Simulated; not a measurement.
# Offsets and T(E) for GaN/AlN, part 5 of 5

Is the second crystal in GaN/AlN a barrier for electrons, for holes, or both? The lead is GaN zinc blende(111) and the layer set into it AlN zinc blende(111), on a common net of side 3.217 Å (+0.0 % and +3.4 % against typed lattice constants near PBE's). Layer spacings come from each crystal relaxed along the normal on that net, and the joins take bond lengths estimated from both crystals. The first steps treat the bulk crystals alone. A measured valence offset exists (0.60 eV, GaN higher) and is compared at the end.

PBE DFT, plane waves, PAW files (the session's first sound run).

So far. Step 12 (Aligning the bands): The valence offset is -0.75 eV. The program warns that the averaged potential varies by up to 0.086 eV inside a window, over its limit of 0.03 eV, so these middles are not quite bulk-like. The climbs have opposite signs, a built-in field, so the offset depends on where the windows lie.

## 15. T(E) with relaxed joins, stack GaN 14 / AlN 10, barrier thickness 12.59 Å

This step: PBE DFT, plane waves, PAW files; ballistic transmission by layer matching, the first crystal as both leads.

T(E) again on the relaxed positions.

File input.yaml:

```yaml
crystal:
  lattice:
    - [3.217, 0.0, 0.0]
    - [-1.6085, 2.786003724, 0.0]
    - [0.0, 0.0, 30.9516998833]
  atoms:
    - { symbol: "N", position: [0.0, 0.0, -0.0002822602] }
    - { symbol: Ga, position: [0.3333333333, 0.6666666667, 0.0212408171] }
    - { symbol: "N", position: [0.3333333333, 0.6666666667, 0.0848438888] }
    - { symbol: Ga, position: [0.6666666667, 0.3333333333, 0.1060430505] }
    - { symbol: "N", position: [0.6666666667, 0.3333333333, 0.1696877776] }
    - { symbol: Ga, position: [0.0, 0.0, 0.1908869393] }
    - { symbol: "N", position: [0.0, 0.0, 0.2545316665] }
    - { symbol: Ga, position: [0.3333333333, 0.6666666667, 0.2757308281] }
    - { symbol: "N", position: [0.3333333333, 0.6666666667, 0.3393755553] }
    - { symbol: Ga, position: [0.6666666667, 0.3333333333, 0.3605747169] }
    - { symbol: "N", position: [0.6666666667, 0.3333333333, 0.4242194441] }
    - { symbol: Ga, position: [0.0, 0.0, 0.4454186057] }
    - { symbol: "N", position: [0.0, 0.0, 0.509067691] }
    - { symbol: Ga, position: [0.3333333333, 0.6666666667, 0.5303818509] }
    - { symbol: "N", position: [0.3333333333, 0.6666666667, 0.5944486781] }
    - { symbol: Al, position: [0.6666666667, 0.3333333333, 0.6134859294] }
    - { symbol: "N", position: [0.6666666667, 0.3333333333, 0.6752243315] }
    - { symbol: Al, position: [0.0, 0.0, 0.6947823563] }
    - { symbol: "N", position: [0.0, 0.0, 0.7564799387] }
    - { symbol: Al, position: [0.3333333333, 0.6666666667, 0.7760105818] }
    - { symbol: "N", position: [0.3333333333, 0.6666666667, 0.8377000638] }
    - { symbol: Al, position: [0.6666666667, 0.3333333333, 0.857241417] }
    - { symbol: "N", position: [0.6666666667, 0.3333333333, 0.9189572142] }
    - { symbol: Al, position: [0.0, 0.0, 0.9383663896] }
kpoints:
  mp_grid: { grid: [12, 12, 1] }
scf:
  occupations: { method: fixed }
  max_iter: 120
hamiltonian:
  xc: pbe
output:
  eigenvalues: true
  dos: null
  transmission:
    leads: [[6, 8]]
    kpoints: [[0.0, 0.0]]
    e_range: [-1.5, 3.5]
    de: 0.06
  write_potential: true
  write_density: true
  volumetric_format: npy
checkpoint:
  write: relaxed.run
  compress: false
  write_wavefunctions: false
```

Command:

```console
dft run input.yaml --threads 4 --pin off --max-ram 10240MiB --backend cpu --events-out ev --progress --plain --runs-dir out
```

Numbers of over 12 decimals in the logs are rounded to 6 here.

The log of the run:

```text
[...]
Crystal: 24 atoms, lattice volume = 277.407 Å³
Basis set: ecut = 420 eV, 5527 PW (Γ)
Bands: 107, of which v1, the nominal top of the filled ones, is band 83 counted from 1 (82 counted from 0)
Symmetry: 6 space group operations
[...]
k-points: 19 of 144 (time reversal used)
[...]
SCF iter   1: F=—  HF=-33796.092325 eV  |F-HF|=—  |Δ(HF+E_count)|=         —  Δρ=8.95e-4  dr2=1.23e-2  ethr=1.77e-3  ⟨swp⟩=4.8  Hψ=6688  notcnv=0  defer=399
[...]
SCF iter   7: F=-33796.091445 eV  HF=-33796.091445 eV  |F-HF|=3.94e-8  |Δ(HF+E_count)|=   3.68e-7  Δρ=5.72e-6  dr2=8.22e-8  ethr=6.02e-11  ⟨swp⟩=16.3  Hψ=11134  notcnv=0
SCF 1 converged in 7 iterations: F = -33796.091445 eV  dr2 = 8.22e-8
[...]
transmission: 8 of 44 steps passed
transmission: 12 of 44 steps passed
[...]
transmission: 44 of 44 steps passed
SCF converged after 7 iterations
Free energy (F): -33796.091445 eV
[...]
Internal energy: -33796.091445 eV  (E = F + TS)
E sigma→0 (E₀):  -33796.091445 eV
Fermi energy:    8.269131 eV
[...]
--- Band table (eV; the first three rows and the last of 19) ---
  k-point 0: bands = [... 79 lower, 8.1446, 8.1446, 8.2691, 8.2691, 10.0832, 10.7216, 11.1143, 11.7996, ... 20 higher]
  k-point 1: bands = [... 79 lower, 7.9181, 8.0778, 8.1073, 8.2088, 10.6371, 11.1241, 11.5119, 12.1148, ... 20 higher]
  k-point 2: bands = [... 79 lower, 7.7050, 7.8902, 7.9533, 8.0348, 11.5197, 11.8628, 12.2651, 12.7388, ... 20 higher]
  k-point 18: bands = [... 79 lower, 6.3859, 6.5800, 6.6080, 6.6336, 13.5823, 13.5924, 13.6604, 13.7937, ... 20 higher]
--- Transmission ---
  basis      : 85 plane waves across, 44 finite elements along
  points     : 1, as listed
[...]
channels       : 0.000000e0 a spin
[...]
slowest decay  : 0.1143 /Å at (0.0000, 0.0000)
  junction   : crystal 0 to crystal 0, 9.19 to 37.52 Å
    transmission   : 0.000000e0 a spin
[...]
```

The job ended after 14 s (4 threads of Intel Xeon Platinum 8488C (Sapphire Rapids), shared host; peak memory 1.2 GiB).

This step gave:

```yaml
free_energy: -33796.0914 eV
gap_on_the_k_mesh: 1.814 eV
potential_step_in_the_lower_lead: 27.8 meV
```

One spin. Transmission, mean over the listed wavevectors against energy, zero at the highest filled level on the SCF mesh:

energy (eV), transmission, mean over the listed wavevectors and a bar:
```
   -1.380      0.987 ##############################
   -1.320      0.998 ##############################
   -1.200      0.982 #############################
   -1.020      0.831 #########################
   -0.780      0.523 ################
   -0.600      0.333 ##########
   -0.420      0.206 ######
   -0.180      0.096 ###
    0.000      0.018 #
    0.180      0.000 
    0.420      0.000 
    0.600      0.000 
    0.780      0.000 
    1.020      0.000 
    1.200      0.000 
    1.380      0.000 
    1.620      0.003 
    1.800      0.013 
    1.980      0.024 #
    2.220      0.045 #
    2.400      0.073 ##
    2.580      0.124 ####
    2.820      0.267 ########
    3.000      0.477 ##############
    3.180      0.764 #######################
    3.420      0.995 ##############################
```

At the listed wavevectors the lead's channels close after -0.00 eV and open again at +1.62 eV (grid energies). At +1.82 eV, 0.2 eV over the upper of these grid energies, the mean transmission is 0.014, and at -0.20 eV it is 0.10. In the worse lead the potential repeats within 28 meV, which the program flags as too much for a lead, so a field runs through the lead, as a polar stacking gives, or the lead is short.

## 16. Band offsets on the relaxed joins

This step: Band offsets by the line-up of averaged potentials, PBE DFT, plane waves, PAW files.

The spacings at the joins set the interface dipole, so the alignment is repeated on the relaxed stack.

File align.yaml:

```yaml
offset:
  left: { bulk: { run: GaN.run }, window: [5.897, 11.149], period: 2.6261 }
  right: { bulk: { run: AlN.run }, window: [21.928, 26.125], period: 2.5139 }
  interface: { run: relaxed.run, axis: 3 }
```

Command:

```console
dft align-bands align.yaml -- --threads 4 --pin off
```

The log of the run:

```text
valence offset -0.534 eV, conduction offset +0.976 eV (right less left)
[...]
line-up +0.2960 eV
[...]
```

Run time: 0.08 s. Hardware: 4 threads.

Numbers from this step:

```yaml
valence_band_offset: -0.5338 eV
conduction_band_offset: 0.9762 eV
line_up_of_the_mean_potentials: 0.2960 eV
climb_of_the_potential_across_the_left_window: -0.05487 eV
climb_of_the_potential_across_the_right_window: 0.05257 eV
```

The valence offset is -0.53 eV. The program warns that the averaged potential varies by up to 0.055 eV inside a window, over its limit of 0.03 eV, so these middles are not quite bulk-like. The climbs have opposite signs, a built-in field, so the offset depends on where the windows lie. By hand: the valence edge lies +4.101 eV from the mean potential in the first crystal and +3.271 eV in the second, and the means differ by +0.296 eV across the join, so the offset is (+3.271) − (+4.101) + (+0.296) = -0.534 eV.

## 17. What came out

* valence-band offset (barrier less lead): -0.749 eV
* conduction-band offset (barrier less lead): 0.760 eV
* valence-band offset, relaxed joins: -0.534 eV
* conduction-band offset, relaxed joins: 0.976 eV

What this shows: On joins as laid the valence offset is -0.75 eV and the conduction offset +0.76 eV. The second crystal's gap straddles the lead's (type I), so it is a barrier for electrons and for holes. The averaged potential climbs by up to 0.086 eV across a window, a built-in field, so the offset depends on where it is read. Relaxing the joins moves the cell's gap from 1.79 to 1.81 eV. The offsets join the lowest edges, whatever their valley, so carriers of one wavevector can meet a higher barrier. On relaxed joins the offsets are -0.53 and +0.98 eV, of the same type. Experiment puts the valence edge of GaN 0.60 ± 0.24 eV above that of AlN (photoemission on the polar wurtzite face, quoted from earlier work; Band offsets of non-polar A-plane GaN/AlN and AlN/GaN heterostructures measured by X-ray photoemission spectroscopy, 2014). This run gives +0.53 eV, within 0.1 eV of it. Strain and layer thickness needn't match the sample's. A semilocal functional narrows gaps, and that error enters the offsets. The transmission is the mean over the listed wavevectors alone, without spin-orbit coupling.

[Logs are printed without paths, hosts, clocks, repeated set-up lines and the standing remarks that a program may print on its own settings, such as how far it seeks lower states.]

[Hosts, paths, dates, database ids (printed as entryN), source tags and the programs' standing remarks are cut or masked in the printed files.]
